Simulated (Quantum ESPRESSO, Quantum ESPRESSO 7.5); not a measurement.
# 1T-MnCl2, 1 layer: cutoff convergence

Wanted: the cheapest sound input for 1T-MnCl2, 1 layer, from a series that sets result against time.

Calculated with Quantum ESPRESSO 7.5; plane-wave DFT, PBE, SPMS norm-conserving pseudopotentials.

### Step 1. Set-up

The cell holds 3 atoms: 2 Cl and 1 Mn. Its edges and angles: a = 3.720 Å, b = 3.720 Å, c = 18.959 Å, α = 90.0°, β = 90.0°, γ = 120.0°. It derives from MnCl2. Vacuum lies along c.

### Step 2. Self-consistent run: ecutwfc 90 Ry, ecutrho 360 Ry

The first run is the reference of the series.

File c0.in:

```
&control
  prefix = 'c0'
  outdir = './out'
  pseudo_dir = './pseudo'
  calculation = 'scf'
  tprnfor = .true.
/
&system
  ibrav = 0
  nat = 3
  ntyp = 2
  ecutwfc = 90
  ecutrho = 360
  occupations = 'smearing'
  smearing = 'fd'
  degauss = 0.004
  assume_isolated = 'esm'
  esm_bc = 'bc1'
  nspin = 2
  starting_magnetization(2) = 0.67
/
&electrons
  conv_thr = 1e-07
  mixing_beta = 0.4
  electron_maxstep = 120
  mixing_mode = 'local-TF'
/
ATOMIC_SPECIES
  Cl  35.4500  17_Cl_7_1.9_1.9_pbe_n_v1.0.upf
  Mn  54.9380  25_Mn_15_1.8_2.3_pbe_n_v1.0.upf
CELL_PARAMETERS angstrom
  3.72000000000000 0.00000000000000 0.00000000000000
  -1.86000000000000 3.22161450207811 0.00000000000000
  0.00000000000000 0.00000000000000 18.95873454046228
ATOMIC_POSITIONS crystal
  Cl  0.666666666667 0.333333333333 -0.051657839722
  Mn  0.000000000000 0.000000000000 0.000000000000
  Cl  0.333333333333 0.666666666667 0.051657839722
K_POINTS automatic
  6 6 1 0 0 0
```

Run with:

```console
> OMP_NUM_THREADS=1 mpirun -n 4 pw.x -nk 2 -in c0.in > c0.out
```

What it wrote:

```text
Program PWSCF v.7.5 starts
[citation notice left out]

     Parallel version (MPI & OpenMP), running on       4 processor cores
     Number of MPI processes:                 4
     Threads/MPI process:                     1

     MPI processes distributed on     1 nodes
[...]
Current dimensions of program PWSCF are:
     Max number of different atomic species (ntypx) = 10
     Max number of k-points (npk) =  40000
     Max angular momentum in pseudopotentials (lmaxx) =  4
     Message from routine setup:
     using ibrav=0 with symmetry is DISCOURAGED, use correct ibrav instead

     K-points division:     npool     =       2
     R & G space division:  proc/nbgrp/npool/nimage =       2
     Subspace diagonalization in iterative solution of the eigenvalue problem:
     a serial algorithm will be used

     Parallelization info
     --------------------
     sticks:   dense  smooth     PW     G-vecs:    dense   smooth      PW
     Min         618     618    174                88556    88556   13280
     Max         619     619    175                88565    88565   13295
     Sum        1237    1237    349               177121   177121   26575

     Using Slab Decomposition

     bravais-lattice index     =            0
     lattice parameter (alat)  =       7.0298  a.u.
     unit-cell volume          =    1533.2835 (a.u.)^3
     number of atoms/cell      =            3
     number of atomic types    =            2
     number of electrons       =        29.00
     number of Kohn-Sham states=           19
     kinetic-energy cutoff     =      90.0000  Ry
     charge density cutoff     =     360.0000  Ry
     scf convergence threshold =      1.0E-07
     mixing beta               =       0.4000
     number of iterations used =            8  local-TF  mixing
     Exchange-correlation= PBE
                           (   1   4   3   4   0   0   0)

     Effective Screening Medium Method
     =================================
     Boundary Conditions: Vacuum-Slab-Vacuum
     total charge in unit cell        =   0.0000
     grid points for fit at edges     =        4

     celldm(1)=   7.029781  celldm(2)=   0.000000  celldm(3)=   0.000000
     celldm(4)=   0.000000  celldm(5)=   0.000000  celldm(6)=   0.000000

     crystal axes: (cart. coord. in units of alat)
               a(1) = (   1.000000   0.000000   0.000000 )
               a(2) = (  -0.500000   0.866025   0.000000 )
               a(3) = (   0.000000   0.000000   5.096434 )

     reciprocal axes: (cart. coord. in units 2 pi/alat)
               b(1) = (  1.000000  0.577350 -0.000000 )
               b(2) = (  0.000000  1.154701  0.000000 )
               b(3) = (  0.000000 -0.000000  0.196216 )

     PseudoPot. # 1 for Cl read from file:
     ./pseudo/17_Cl_7_1.9_1.9_pbe_n_v1.0.upf
     Pseudo is Norm-conserving + core correction, Zval =  7.0
     Generated using ONCVPSP code by D. R. Hamann
     Using radial grid of 1030 points,  6 beta functions with:
                l(1) =   0
                l(2) =   0
                l(3) =   1
                l(4) =   1
                l(5) =   2
                l(6) =   2

     PseudoPot. # 2 for Mn read from file:
     ./pseudo/25_Mn_15_1.8_2.3_pbe_n_v1.0.upf
     Pseudo is Norm-conserving + core correction, Zval = 15.0
     Generated using ONCVPSP code by D. R. Hamann
     Using radial grid of 1462 points,  6 beta functions with:
                l(1) =   0
                l(2) =   0
                l(3) =   1
                l(4) =   1
                l(5) =   2
                l(6) =   2

     atomic species   valence    mass     pseudopotential
     Cl                7.00    35.45000     Cl( 1.00)
     Mn               15.00    54.93800     Mn( 1.00)

     Starting magnetic structure
     atomic species   magnetization
     Cl              0.000
     Mn              0.670

     12 Sym. Ops., with inversion, found

   Cartesian axes

     site n.     atom                  positions (alat units)
         1        Cl     tau(   1) = (   0.5000000   0.2886751  -0.2632708  )
         2        Mn     tau(   2) = (   0.0000000   0.0000000   0.0000000  )
         3        Cl     tau(   3) = (  -0.0000000   0.5773503   0.2632708  )

     number of k points=     7  Fermi-Dirac smearing, width (Ry)=  0.0040
                       cart. coord. in units 2pi/alat
        k(    1) = (   0.0000000   0.0000000   0.0000000), wk =   0.0277778
        k(    2) = (   0.0000000   0.1924501   0.0000000), wk =   0.1666667
        k(    3) = (   0.0000000   0.3849002   0.0000000), wk =   0.1666667
        k(    4) = (   0.0000000  -0.5773503   0.0000000), wk =   0.0833333
        k(    5) = (   0.1666667   0.2886751   0.0000000), wk =   0.1666667
        k(    6) = (   0.1666667   0.4811252   0.0000000), wk =   0.3333333
        k(    7) = (   0.3333333   0.5773503   0.0000000), wk =   0.0555556

     Dense  grid:   177121 G-vectors     FFT dimensions: (  45,  45, 225)

     Estimated max dynamical RAM per process >     167.02 MB

     Estimated total dynamical RAM >     581.59 MB
     Generating pointlists ...
     new r_m :   0.2617 (alat units)  1.8400 (a.u.) for type    1
     new r_m :   0.2617 (alat units)  1.8400 (a.u.) for type    2

     Initial potential from superposition of free atoms

     starting charge      28.9995, renormalised to      29.0000

     negative rho (up, down):  2.134E-06 5.946E-07
     Starting wfcs are   18 randomized atomic wfcs +    1 random wfcs

     total cpu time spent up to now is        1.4 secs

     per-process dynamical memory:    99.8 Mb

     Self-consistent Calculation

     iteration #  1     ecut=    90.00 Ry     beta= 0.40
     Davidson diagonalization with overlap
     ethr =  1.00E-02,  avg # of iterations = 12.0

     negative rho (up, down):  3.090E-08 2.249E-08

     total cpu time spent up to now is        5.3 secs

     total energy              =    -276.83588075 Ry
     estimated scf accuracy    <       0.74552522 Ry

     total magnetization       =     5.00 Bohr mag/cell
     absolute magnetization    =     5.00 Bohr mag/cell

     iteration #  2     ecut=    90.00 Ry     beta= 0.40
[...]
total energy              =    -276.98825890 Ry
     estimated scf accuracy    <       0.29134134 Ry

     total magnetization       =     5.00 Bohr mag/cell
     absolute magnetization    =     5.00 Bohr mag/cell

     iteration #  3     ecut=    90.00 Ry     beta= 0.40
[...]
c_bands:  1 eigenvalues not converged
     c_bands:  2 eigenvalues not converged
[...]
negative rho (up, down):  1.864E-04 1.866E-04

[...]
total energy              =    -277.07574260 Ry
     estimated scf accuracy    <       0.01169845 Ry

     total magnetization       =     5.00 Bohr mag/cell
     absolute magnetization    =     5.00 Bohr mag/cell

     iteration # 12     ecut=    90.00 Ry     beta= 0.40
[...]
c_bands:  1 eigenvalues not converged
     c_bands:  1 eigenvalues not converged
     c_bands:  1 eigenvalues not converged
[...]
negative rho (up, down):  1.199E-05 1.296E-05

[...]
total energy              =    -277.06549720 Ry
     estimated scf accuracy    <       0.01441025 Ry

     total magnetization       =     5.00 Bohr mag/cell
     absolute magnetization    =     5.00 Bohr mag/cell

     iteration # 13     ecut=    90.00 Ry     beta= 0.40
[...]
c_bands:  2 eigenvalues not converged
     c_bands:  2 eigenvalues not converged
     c_bands:  1 eigenvalues not converged
[...]
negative rho (up, down):  5.429E-06 5.988E-06

[...]
total energy              =    -277.08337954 Ry
     estimated scf accuracy    <       0.03552236 Ry

     total magnetization       =     5.00 Bohr mag/cell
     absolute magnetization    =     5.00 Bohr mag/cell

     iteration # 14     ecut=    90.00 Ry     beta= 0.40
[...]
negative rho (up, down):  9.829E-07 1.014E-06

[...]
total energy              =    -277.07687452 Ry
     estimated scf accuracy    <       0.03602192 Ry

     total magnetization       =     5.00 Bohr mag/cell
     absolute magnetization    =     5.00 Bohr mag/cell

[...]
iteration # 19     ecut=    90.00 Ry     beta= 0.40
[...]
negative rho (up, down):  1.304E-04 1.637E-04

[...]
total energy              =    -277.07055345 Ry
     estimated scf accuracy    <       0.00013003 Ry

     total magnetization       =     5.00 Bohr mag/cell
     absolute magnetization    =     5.00 Bohr mag/cell

     iteration # 20     ecut=    90.00 Ry     beta= 0.40
[...]
negative rho (up, down):  7.517E-05 9.336E-05

[...]
total energy              =    -277.07053976 Ry
     estimated scf accuracy    <       0.00001199 Ry

     total magnetization       =     5.00 Bohr mag/cell
     absolute magnetization    =     5.00 Bohr mag/cell

     iteration # 21     ecut=    90.00 Ry     beta= 0.40
[...]
negative rho (up, down):  2.934E-07 3.431E-07

[...]
total energy              =    -277.07051480 Ry
     estimated scf accuracy    <       0.00003275 Ry

     total magnetization       =     5.00 Bohr mag/cell
     absolute magnetization    =     5.00 Bohr mag/cell

     iteration # 22     ecut=    90.00 Ry     beta= 0.40
[...]
negative rho (up, down):  6.906E-06 7.368E-06

[...]
total energy              =    -277.07051060 Ry
     estimated scf accuracy    <       0.00000166 Ry

     total magnetization       =     5.00 Bohr mag/cell
     absolute magnetization    =     5.00 Bohr mag/cell

     iteration # 23     ecut=    90.00 Ry     beta= 0.40
[...]
negative rho (up, down):  3.582E-06 4.515E-06

[...]
total energy              =    -277.07050199 Ry
     estimated scf accuracy    <       0.00000110 Ry

     total magnetization       =     5.00 Bohr mag/cell
     absolute magnetization    =     5.00 Bohr mag/cell

     iteration # 24     ecut=    90.00 Ry     beta= 0.40
[...]
negative rho (up, down):  5.594E-06 5.717E-06

[...]
total energy              =    -277.07049611 Ry
     estimated scf accuracy    <       0.00000075 Ry

     total magnetization       =     5.00 Bohr mag/cell
     absolute magnetization    =     5.00 Bohr mag/cell

     iteration # 25     ecut=    90.00 Ry     beta= 0.40
[...]
negative rho (up, down):  7.655E-06 7.742E-06

[...]
total energy              =    -277.07049605 Ry
     estimated scf accuracy    <       0.00000014 Ry

     total magnetization       =     5.00 Bohr mag/cell
     absolute magnetization    =     5.00 Bohr mag/cell

     iteration # 26     ecut=    90.00 Ry     beta= 0.40
[...]
c_bands:  1 eigenvalues not converged
[...]
Magnetic moment per site  (integrated on atomic sphere of radius R)
     atom   1 (R=0.262)  charge=  5.2415  magn=  0.1499
     atom   2 (R=0.262)  charge= 12.9192  magn=  4.1654
     atom   3 (R=0.262)  charge=  5.2415  magn=  0.1499

[...]
End of self-consistent calculation

 ------ SPIN UP ------------

          k = 0.0000 0.0000 0.0000 ( 22177 PWs)   bands (ev):

   -86.2442 -55.5008 -55.3974 -55.3974 -22.6125 -20.6731 -11.4480 -11.4480
   -11.0189  -8.4749  -8.4749  -8.2501  -8.0975  -8.0975  -7.0949  -5.1280
    -5.1280  -1.6048  -0.6345

          k = 0.0000 0.1925 0.0000 ( 22165 PWs)   bands (ev):

   -86.2441 -55.5005 -55.3994 -55.3979 -22.4190 -20.7411 -11.5581 -11.3093
   -10.9764  -9.4708  -9.0990  -8.1887  -7.6945  -7.5334  -7.1257  -5.6715
    -5.2629  -0.8386  -0.3403

          k = 0.0000 0.3849 0.0000 ( 22082 PWs)   bands (ev):

   -86.2439 -55.5001 -55.4034 -55.3989 -21.9408 -20.9436 -12.0186 -11.1478
   -10.9311  -9.8074  -9.7048  -8.3130  -7.6912  -7.5673  -7.3479  -6.0000
    -5.2757  -0.3802   0.3174

          k = 0.0000-0.5774 0.0000 ( 22096 PWs)   bands (ev):

   -86.2438 -55.4998 -55.4054 -55.3994 -21.5457 -21.1853 -12.4838 -11.0442
   -10.4263 -10.3918  -9.4871  -8.4551  -7.9450  -7.8254  -7.5636  -5.7901
    -5.2004  -0.3710   0.5005

          k = 0.1667 0.2887 0.0000 ( 22109 PWs)   bands (ev):

   -86.2440 -55.5002 -55.4020 -55.3990 -22.0832 -20.8717 -11.6003 -11.3392
   -11.1346  -9.8322  -9.6336  -8.0278  -7.8125  -7.4266  -7.1591  -5.9587
    -5.5169   0.1313   0.2325

          k = 0.1667 0.4811 0.0000 ( 22090 PWs)   bands (ev):

   -86.2438 -55.4998 -55.4044 -55.4004 -21.6129 -21.1090 -12.1830 -11.3493
   -11.0631  -9.9316  -9.4548  -8.5490  -7.9153  -7.6636  -7.3231  -5.8223
    -5.5205   0.2192   1.0623

[...]
the Fermi energy is    -4.5569 ev

!    total energy              =    -277.07049721 Ry
     estimated scf accuracy    <       0.00000003 Ry
     smearing contrib. (-TS)   =      -0.00000028 Ry
     internal energy E=F+TS    =    -277.07049692 Ry

     The total energy is F=E-TS. E is the sum of the following terms:
     one-electron contribution =     322.46742578 Ry
     hartree contribution      =    -164.10269671 Ry
     xc contribution           =     -52.20683249 Ry
     ewald contribution        =    -383.22839350 Ry

     total magnetization       =     5.00 Bohr mag/cell
     absolute magnetization    =     5.00 Bohr mag/cell

     convergence has been achieved in  26 iterations

     Forces acting on atoms (cartesian axes, Ry/au):

     atom    1 type  1   force =     0.00000000    0.00000000   -0.12762255
     atom    2 type  2   force =     0.00000000    0.00000000    0.00000000
     atom    3 type  1   force =     0.00000000   -0.00000000    0.12762255

     Total force =     0.180486     Total SCF correction =     0.000466

[...]
=------------------------------------------------------------------------------=
   JOB DONE.
=------------------------------------------------------------------------------=
[...]
```

Run time: 2.5 min. Hardware: 4 MPI ranks of Arm Neoverse V1, shared host; peak memory 0.77 GiB; 9.8 min of CPU time.

This step gave:

| Item | Value |
| --- | --- |
| free energy | -3769.7362 eV |
| Fermi energy | -4.557 eV |
| magnetization | 5 μB |
| absolute magnetization | 5 μB |
| site moments | 0.1499, 4.165, 0.1499 μB |
| vacuum line at the lower end of the cell, over the Fermi level | 4.557 eV |
| vacuum line at the upper end of the cell, over the Fermi level | 4.557 eV |

Electrostatic potential energy of an electron; zero at the Fermi level. The potential energy, planar mean by z:

```csv
z (Å),"potential energy, planar mean (eV)"
-9,4.56
-8,4.56
-7,4.56
-6,4.56
-5,4.56
-4,4.55
-3,4.50
-2,3.19
-1,-7.74
0,-12.8
1,-7.74
2,3.19
3,4.50
4,4.55
5,4.56
6,4.56
7,4.56
8,4.56
9,4.56
```

The program's own clock; routines nest. Time by routine:

```csv
routine,wall time (s),calls
PWSCF,146.6,1
electrons,144.8,1
c_bands,114.7,26
cegterg,106.3,184
h_psi,91.41,1702
fftw,84.52,36652
vloc_psi,81.73,1702
mix_rho,15.2,26
sum_band,9.86,26
ffts,9.6,3071
add_vuspsi,4.83,1702
calbec,4.8,1730
h_psi:calbec,4.67,1702
v_of_rho,4.61,27
```

The vacuum levels are read from the outermost 0.7 Å of the cell on either side.

The run needed 26 iterations to bring the estimated error under 1e-07 Ry; the largest force on any atom, held or free, is 3.28 eV/Å, so this geometry is far from relaxed and its levels are not those of the real material. The cell keeps a moment of 5.0 μB.

Inside the slab this potential holds the local part of the pseudopotentials, which can be repulsive at the nuclei; only its value in the vacuum has a meaning of its own.

(Part 1 of 4 ends here.)

[Logs are printed without paths, hosts, clocks, repeated set-up lines and the standing remarks that a program may print on its own settings, such as how far it seeks lower states.]

[Hosts, paths, dates, database ids (printed as entryN), source tags and the programs' standing remarks are cut or masked in the printed files.]

[Maps of the electrostatic potential energy from the unnamed code leave out the sawtooth potential of an applied field or a dipole correction, so their vacuum need not be flat; planar profiles and work functions include it.]
